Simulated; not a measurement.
## 1T-HfS2 bilayer (AB) in a perpendicular field

The cell holds 6 atoms: 4 S and 2 Hf. Cell: a = 3.564 Å, b = 3.564 Å, c = 26.748 Å, α = 90.0°, β = 90.0°, γ = 120.0°. Regions: layer 1: 1T-HfS2, 3 atoms (2 S and 1 Hf); layer 2: 1T-HfS2, 3 atoms (2 S and 1 Hf). Vacuum lies along c.

```xyz
6
Lattice="3.5641 0.0000 0.0000 -1.7821 3.0866 0.0000 0.0000 0.0000 26.7477" Properties=species:S:1:pos:R:3
S     1.7821    1.0289    9.0000
Hf    0.0000    0.0000   10.4377
S     0.0000    2.0577   11.8786
S     0.0000    0.0000   14.8691
Hf    0.0000    2.0577   16.3101
S     1.7821    1.0289   17.7477
```

* method: plane-wave DFT, LDA, built-in PAW (and 7 further levels or steps)
* program: unnamed code
* settings of one run: cutoff 420 eV, 18×18×1 k-mesh, smearing width 0.02585 eV, 2 layers, stack 1T-HfS2 bilayer (AB)
* cost: 17 runs, 5.8 min in all on 4 threads of Arm Neoverse V2, shared host (the runs of this entry)
* notes: The program’s warnings: xc potential rough in thin density. Across the functionals the thickness runs from 9.27 to 9.57 Å; those runs use a coarser k-mesh, so they are to be compared with each other. Semilocal functionals give gaps that are too small, and excitons are not included. Spin-orbit coupling is left out, which matters for the bands of elements this heavy.
* gap without field: 0.801 eV
* ionisation energy, upper face: 6.35 eV
* electron affinity, upper face: 5.55 eV
* equivalent conductor thickness, atoms held: 9.56 Å
* equivalent conductor thickness, LDA: 9.57 Å
* equivalent conductor thickness, PBE: 9.48 Å
* equivalent conductor thickness, r2SCAN: 9.34 Å
* equivalent conductor thickness, HSE06: 9.27 Å

The induced dipole equals that of a perfect conductor 9.56 Å thick, while the outer atoms lie 8.75 Å apart; an out-of-plane ε follows only once a thickness t is chosen, by 1 − 1/ε = 9.56 Å / t. The gap goes from 0.80 eV to 0.61 eV at 0.3 V/Å.

[Logs are printed without paths, hosts, clocks, repeated set-up lines and the standing remarks that a program may print on its own settings, such as how far it seeks lower states.]

[Hosts, paths, dates, database ids (printed as entryN), source tags and the programs' standing remarks are cut or masked in the printed files.]

[Maps of the electrostatic potential energy from the program leave out the sawtooth potential of an applied field or a dipole correction, so their vacuum need not be flat; planar profiles and work functions include it.]
